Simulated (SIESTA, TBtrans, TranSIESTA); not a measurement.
# 11 atomic layers of GaAs(001), As-terminated, between Al(100) leads (relaxed at zero bias, lead layers held): electron transport, part 2 of 2

A study of how the conductance of 11 atomic layers of GaAs(001), As-terminated, between Al(100) leads (relaxed at zero bias, lead layers held) changes with the level of theory. The current runs along the third cell vector; the first and last atoms are layers of the leads.

SIESTA 5.4.2, TranSIESTA 5.4.2 and TBtrans 5.4.2; PBE, numerical atomic orbitals (DZP), PseudoDojo norm-conserving files converted to PSML; other levels are named step by step (the session's first sound run).

So far, transmission at the Fermi level: step 5 (T(E) at 0 V) 0.0358; step 7 (case periodic cell) 0.0341. Also open channels of the lead: step 5 3.17.

**9. Transmission at zero bias, case basis SZP, periodic cell**

This step: PBE, numerical atomic orbitals (SZP), PseudoDojo norm-conserving files converted to PSML; Hamiltonian of the periodic cell between leads' self-energies (TBtrans 5.4.2).

TBT.fdf reads:

```
TS.Voltage 0 eV
TBT.HS DEV.TSHS
%block TBT.k
  12 0 0 0.0
  0 12 0 0.0
  0 0 1 0.0
%endblock TBT.k
%block TBT.Contour.line
  from -0.62 eV to 0.62 eV
  delta 0.04 eV
  method mid-rule
%endblock TBT.Contour.line
TBT.T.Bulk true
TBT.DOS.Gf true
TBT.T.Eig 0
TBT.Elecs.Eta 0.0001 eV
%include DEV.fdf
```

Run with:

```bash
$ OMP_NUM_THREADS=1 mpirun -n 4 tbtrans TBT.fdf > szp.tbt0.out
```

The job ended after 33 s (4 MPI ranks of Arm Neoverse V1, shared host; peak memory 0.26 GiB).

One spin. Table of transmission by energy, zero at the Fermi level:

energy (eV), transmission and a bar from the least value:
```
   -0.600     0.0186 ###
   -0.560     0.0136 
   -0.520     0.0144 #
   -0.480     0.0157 #
   -0.440     0.0176 ##
   -0.400     0.0213 ####
   -0.360     0.0248 ######
   -0.320     0.0334 ###########
   -0.280     0.0372 ##############
   -0.240     0.0510 ######################
   -0.200     0.0473 ####################
   -0.160     0.0506 #####################
   -0.120     0.0413 ################
   -0.080     0.0338 ############
   -0.040     0.0306 ##########
    0.000     0.0303 ##########
    0.040     0.0309 ##########
    0.080     0.0427 #################
    0.120     0.0394 ###############
    0.160     0.0373 ##############
    0.200     0.0410 ################
    0.240     0.0394 ###############
    0.280     0.0428 #################
    0.320     0.0653 ##############################
    0.360     0.0624 ############################
    0.400     0.0575 #########################
    0.440     0.0567 #########################
    0.480     0.0493 #####################
    0.520     0.0504 #####################
    0.560     0.0525 #######################
    0.600     0.0571 #########################
```

The conductance is 0.0321 G0, 14 % under that of the case PBE, DZP. Per area that is a resistance of 0.0656 Ω µm².

**10. Self-consistent junction, 0 V, case functional LDA, periodic cell**

This step: LDA, numerical atomic orbitals (DZP), PseudoDojo norm-conserving files converted to PSML; periodic run of the junction (SIESTA 5.4.2).

Changed here: functional LDA, periodic cell. The functional moves the levels of the channel against the Fermi level. The electrode was run again at this level first.

DEV.fdf reads:

```
SystemLabel DEV
NumberOfAtoms 37
NumberOfSpecies 3
%block ChemicalSpeciesLabel
  1 13 Al
  2 33 As
  3 31 Ga
%endblock ChemicalSpeciesLabel
LatticeConstant 1.0 Ang
%block LatticeVectors
  4.040000 0.000000 0.000000
  0.000000 4.040000 0.000000
  0.000000 0.000000 41.574798
%endblock LatticeVectors
AtomicCoordinatesFormat Ang
%block AtomicCoordinatesAndAtomicSpecies
  0.000000 0.000000 1.010000 1
  2.020000 2.020000 1.010000 1
  2.020000 0.000000 3.030000 1
  0.000000 2.020000 3.030000 1
  0.000000 0.000000 5.050000 1
  2.020000 2.020000 5.050000 1
  2.020000 0.000000 7.070000 1
  0.000000 2.020000 7.070000 1
  0.000000 0.000000 8.905680 1
  2.020000 2.020000 9.001085 1
  2.020000 -0.000000 10.766076 1
  -0.000000 2.020000 10.946999 1
  0.000002 0.000000 12.643014 2
  2.020001 -0.000000 14.186917 3
  2.020002 2.020001 15.590541 2
  -0.000005 2.020001 17.000628 3
  0.000005 -0.000001 18.391754 2
  2.020001 0.000001 19.777039 3
  2.020001 2.020002 21.164723 2
  0.000001 2.019998 22.553290 3
  -0.000003 0.000002 23.956597 2
  2.020002 -0.000001 25.367189 3
  2.020003 2.019998 26.918635 2
  2.020000 -0.000000 28.796144 1
  0.000000 2.020000 28.616652 1
  0.000000 0.000000 30.570980 1
  2.020000 2.020000 30.670156 1
  2.020000 0.000000 32.539417 1
  0.000000 2.020000 32.554793 1
  0.000000 0.000000 34.504798 1
  2.020000 2.020000 34.504798 1
  2.020000 0.000000 36.524798 1
  0.000000 2.020000 36.524798 1
  0.000000 0.000000 38.544798 1
  2.020000 2.020000 38.544798 1
  2.020000 0.000000 40.564798 1
  0.000000 2.020000 40.564798 1
%endblock AtomicCoordinatesAndAtomicSpecies
XC.Functional LDA
XC.Authors PW92
PAO.BasisSize DZP
PAO.EnergyShift 0.01 Ry
PAO.SplitNorm 0.15
Mesh.Cutoff 250 Ry
ElectronicTemperature 300 K
Spin non-polarized
MaxSCFIterations 200
SCF.MustConverge true
SCF.DM.Tolerance 0.0001
SCF.H.Tolerance 0.001 eV
SCF.Mixer.Method Pulay
SCF.Mixer.Weight 0.05
SCF.Mixer.History 10
WriteMullikenPop 1
%block kgrid.MonkhorstPack
  6 0 0 0.0
  0 6 0 0.0
  0 0 2 0.0
%endblock kgrid.MonkhorstPack
%block TS.Elecs
  Left
  Right
%endblock TS.Elecs
%block TS.Elec.Left
  HS ELEC.TSHS
  DM-init bulk
  chemical-potential Left
  semi-inf-direction -A3
  electrode-position 1
  bulk true
  Eta 0.0001 eV
  Out-of-core true
  tbt.Out-of-core false
%endblock TS.Elec.Left
%block TS.Elec.Right
  HS ELEC.TSHS
  DM-init bulk
  chemical-potential Right
  semi-inf-direction +A3
  electrode-position end -1
  bulk true
  Eta 0.0001 eV
  Out-of-core true
  tbt.Out-of-core false
%endblock TS.Elec.Right
%block TS.ChemPots
  Left
  Right
%endblock TS.ChemPots
%block TS.ChemPot.Left
  mu V/2
  contour.eq
    begin
      C-Left
      T-Left
    end
%endblock TS.ChemPot.Left
%block TS.Contour.C-Left
  part circle
  from -60.0 eV + V/2 to -10 kT + V/2
  points 40
  method g-legendre
%endblock TS.Contour.C-Left
%block TS.Contour.T-Left
  part tail
  from prev to inf
  points 10
  method g-fermi
%endblock TS.Contour.T-Left
%block TS.ChemPot.Right
  mu -V/2
  contour.eq
    begin
      C-Right
      T-Right
    end
%endblock TS.ChemPot.Right
%block TS.Contour.C-Right
  part circle
  from -60.0 eV - V/2 to -10 kT - V/2
  points 40
  method g-legendre
%endblock TS.Contour.C-Right
%block TS.Contour.T-Right
  part tail
  from prev to inf
  points 10
  method g-fermi
%endblock TS.Contour.T-Right
TS.Elecs.Neglect.Principal true
TS.Contours.Eq.Pole 2.5 eV
%block TS.Contours.nEq
  neq
%endblock TS.Contours.nEq
%block TS.Contour.nEq.neq
  part line
  from -|V|/2 - 5 kT to |V|/2 + 5 kT
  delta 0.02 eV
  method mid-rule
%endblock TS.Contour.nEq.neq
Diag.ParallelOverK true
SaveElectrostaticPotential true
DM.UseSaveDM true
SolutionMethod diagon
TS.HS.Save true
```

Run with:

```bash
$ OMP_NUM_THREADS=1 mpirun -n 4 siesta DEV.fdf > lda.scf0.out
```

The job ended after 4.2 min (4 MPI ranks; peak memory 1.8 GiB).

Counted from each run's Fermi level, the end layer's on-site energies lie 0.069 eV from those of the bulk electrode, a step that scatters a little.

**11. T(E) at 0 V, case functional LDA, periodic cell**

This step: LDA, numerical atomic orbitals (DZP), PseudoDojo norm-conserving files converted to PSML; Hamiltonian of the periodic cell between leads' self-energies (TBtrans 5.4.2).

TBT.fdf is that of step 9.

Run with:

```bash
$ OMP_NUM_THREADS=1 mpirun -n 4 tbtrans TBT.fdf > lda.tbt0.out
```

Wall time 87 s (4 MPI ranks); peak memory 0.28 GiB.

One spin. Table of transmission by energy, zero at the Fermi level:

energy (eV), transmission and a bar from the least value:
```
   -0.600     0.0261 #
   -0.560     0.0260 #
   -0.520     0.0242 
   -0.480     0.0241 
   -0.440     0.0340 #####
   -0.400     0.0365 #######
   -0.360     0.0396 ########
   -0.320     0.0439 ##########
   -0.280     0.0544 ################
   -0.240     0.0586 ##################
   -0.200     0.0579 ##################
   -0.160     0.0668 ######################
   -0.120     0.0495 #############
   -0.080     0.0464 ############
   -0.040     0.0443 ###########
    0.000     0.0466 ############
    0.040     0.0439 ##########
    0.080     0.0515 ##############
    0.120     0.0545 ################
    0.160     0.0658 ######################
    0.200     0.0619 ####################
    0.240     0.0504 ##############
    0.280     0.0566 #################
    0.320     0.0764 ############################
    0.360     0.0811 ##############################
    0.400     0.0719 #########################
    0.440     0.0725 #########################
    0.480     0.0627 ####################
    0.520     0.0680 #######################
    0.560     0.0714 #########################
    0.600     0.0762 ###########################
```

The conductance is 0.0462 G0, 23 % over that of the case PBE, DZP. Per area that is a resistance of 0.0456 Ω µm².

**12. Self-consistent junction, 0 V**

This step: PBE, numerical atomic orbitals (DZP), PseudoDojo norm-conserving files converted to PSML; periodic run of the junction (SIESTA 5.4.2).

 The transverse mesh named in this case acts in the transmission step alone.

DEV.fdf: that of step 10 with these lines changed.

```diff
@@ -54,4 +54,4 @@
 %endblock AtomicCoordinatesAndAtomicSpecies
-XC.Functional LDA
-XC.Authors PW92
+XC.Functional GGA
+XC.Authors PBE
 PAO.BasisSize DZP
```

Run with:

```bash
$ OMP_NUM_THREADS=1 mpirun -n 4 siesta DEV.fdf > dense.scf0.out
```

Run time: 5 min. Hardware: 4 MPI ranks; peak memory 1.8 GiB.

Counted from each run's Fermi level, the end layer's on-site energies lie 0.065 eV from those of the bulk electrode, a step that scatters a little.

**13. T(E) at 0 V (run 2)**

This step: PBE, numerical atomic orbitals (DZP), PseudoDojo norm-conserving files converted to PSML; Hamiltonian of the periodic cell between leads' self-energies (TBtrans 5.4.2).

TBT.fdf: that of step 11 with these lines changed.

```diff
@@ -3,4 +3,4 @@
 %block TBT.k
-  12 0 0 0.0
-  0 12 0 0.0
+  24 0 0 0.0
+  0 24 0 0.0
   0 0 1 0.0
```

Run with:

```bash
$ OMP_NUM_THREADS=1 mpirun -n 4 tbtrans TBT.fdf > dense.tbt0.out
```

Elapsed: 5.6 min, on 4 MPI ranks; peak memory 0.28 GiB.

One spin. Transmission against energy, zero at the Fermi level:

energy (eV), transmission and a bar from the least value:
```
   -0.600     0.0241 ##
   -0.560     0.0215 #
   -0.520     0.0207 
   -0.480     0.0208 
   -0.440     0.0206 
   -0.400     0.0240 ##
   -0.360     0.0223 #
   -0.320     0.0264 ####
   -0.280     0.0321 #######
   -0.240     0.0394 ############
   -0.200     0.0384 ###########
   -0.160     0.0412 #############
   -0.120     0.0392 ############
   -0.080     0.0436 ##############
   -0.040     0.0515 ###################
    0.000     0.0445 ###############
    0.040     0.0394 ############
    0.080     0.0425 ##############
    0.120     0.0502 ###################
    0.160     0.0418 #############
    0.200     0.0429 ##############
    0.240     0.0452 ###############
    0.280     0.0499 ##################
    0.320     0.0559 ######################
    0.360     0.0651 ############################
    0.400     0.0567 #######################
    0.440     0.0584 ########################
    0.480     0.0573 #######################
    0.520     0.0592 ########################
    0.560     0.0685 ##############################
    0.600     0.0685 ##############################
```

The conductance is 0.0446 G0, 19 % over that of the case PBE, DZP. Per area that is a resistance of 0.0472 Ω µm².

**14. The ladder of levels**

This step: transmission of one junction over levels of basis, functional and code, with cost (SIESTA post-processed).

The levels are set side by side. They share one geometry, unless a row names other leads, so they differ by the settings that each row names.

Times from shared hosts. Ladder, by row:

```tsv
level	program	T at E_F, sum over listed spins	conductance (G0)	r.m.s. of T(E) from the first row	core-minutes, all zero-bias steps
PBE, DZP	TBtrans	0.03579	0.03742	0	83.27
periodic cell	TBtrans	0.03414	0.03578	0.005908	26.8
basis SZP, periodic cell	TBtrans	0.03034	0.03211	0.006247	13.74
functional LDA, periodic cell	TBtrans	0.04664	0.04616	0.01068	24
periodic cell, transverse k mesh 24×24	TBtrans	0.04455	0.04463	0.007111	43.48
```

1e-10 stands for smaller values and for energies where a level's lead has no channel. Table of transmission by energy, zero at the Fermi level:

```tsv
energy (eV)	PBE, DZP	periodic cell	basis SZP, periodic cell	functional LDA, periodic cell	periodic cell, transverse k mesh …
-0.600	0.0200	0.0190	0.0186	0.0261	0.0241
-0.560	0.0171	0.0166	0.0136	0.0260	0.0215
-0.520	0.0174	0.0177	0.0144	0.0242	0.0207
-0.440	0.0223	0.0219	0.0176	0.0340	0.0206
-0.400	0.0256	0.0320	0.0213	0.0365	0.0240
-0.360	0.0312	0.0346	0.0248	0.0396	0.0223
-0.320	0.0329	0.0371	0.0334	0.0439	0.0264
-0.280	0.0363	0.0422	0.0372	0.0544	0.0321
-0.200	0.0514	0.0524	0.0473	0.0579	0.0384
-0.160	0.0636	0.0536	0.0506	0.0668	0.0412
-0.120	0.0451	0.0415	0.0413	0.0495	0.0392
-0.080	0.0413	0.0373	0.0338	0.0464	0.0436
-0.040	0.0381	0.0344	0.0306	0.0443	0.0515
0.000	0.0358	0.0341	0.0303	0.0466	0.0445
0.040	0.0351	0.0345	0.0309	0.0439	0.0394
0.080	0.0417	0.0406	0.0427	0.0515	0.0425
0.120	0.0426	0.0655	0.0394	0.0545	0.0502
0.160	0.0425	0.0465	0.0373	0.0658	0.0418
0.200	0.0471	0.0443	0.0410	0.0619	0.0429
0.280	0.0477	0.0466	0.0428	0.0566	0.0499
0.320	0.0555	0.0641	0.0653	0.0764	0.0559
0.360	0.0685	0.0685	0.0624	0.0811	0.0651
0.400	0.0655	0.0629	0.0575	0.0719	0.0567
0.440	0.0594	0.0607	0.0567	0.0725	0.0584
0.520	0.0581	0.0553	0.0504	0.0680	0.0592
0.560	0.0611	0.0584	0.0525	0.0714	0.0685
0.600	0.0670	0.0638	0.0571	0.0762	0.0685
```

**15. Summary of results**

| Property | Result |
| --- | --- |
| conductance, PBE, DZP | 0.0374 G₀ |
| conductance, periodic cell | 0.0358 G₀ |
| conductance, basis SZP, periodic cell | 0.0321 G₀ |
| conductance, functional LDA, periodic cell | 0.0462 G₀ |
| conductance, periodic cell, transverse k mesh 24×24 | 0.0446 G₀ |
| largest force component left on a free atom in the relaxation shown, at its settings | 0.0614 eV/Å |

The conductance is 0.0374 G0 by PBE, DZP and spans 0.0321 (basis SZP, periodic cell) to 0.0462 G0 (functional LDA, periodic cell) over the 5 levels of the ladder counted here; side tests aren't counted. So the choice matters moderately. In the case PBE, DZP the junction passes 1.2 % of what the lead's channels allow. Among rungs that give a conductance the cost spans 14 to 83 core-minutes on shared hosts, where costs within about 30 % count as alike and the number of cycles enters too; among the ladder's rungs the cheapest within 10 % of the conductance by PBE, DZP is periodic cell, a match at the Fermi level that need not hold over the whole curve. In the case basis SZP, periodic cell T(E) doesn't run one way near the Fermi level; it lies from 0.030 to 0.043 within 0.08 eV. T(E) is not on one transverse mesh throughout (12×12 and 24×24), so differences between cases hold the meshes' errors too. TranSIESTA warns that the electrodes have fewer than the 20 k-points along the current that it recommends. The first level has open boundaries; rungs on a periodic cell are best compared with each other, since against an open run the change of boundary enters too. The barrier is strained to the lead's lattice, with one termination and registry; semilocal functionals give it too small a gap. Of the session's 17 records, 4 are not shown: repeated electrode runs and relaxations, cycles of the same form as earlier ones, some side tests of settings, or summaries that rest on unsound runs.

[Logs are printed without paths, hosts, clocks, repeated set-up lines and the standing remarks that a program may print on its own settings, such as how far it seeks lower states.]

[Hosts, paths, dates, database ids (printed as entryN), source tags and the programs' standing remarks are cut or masked in the printed files.]
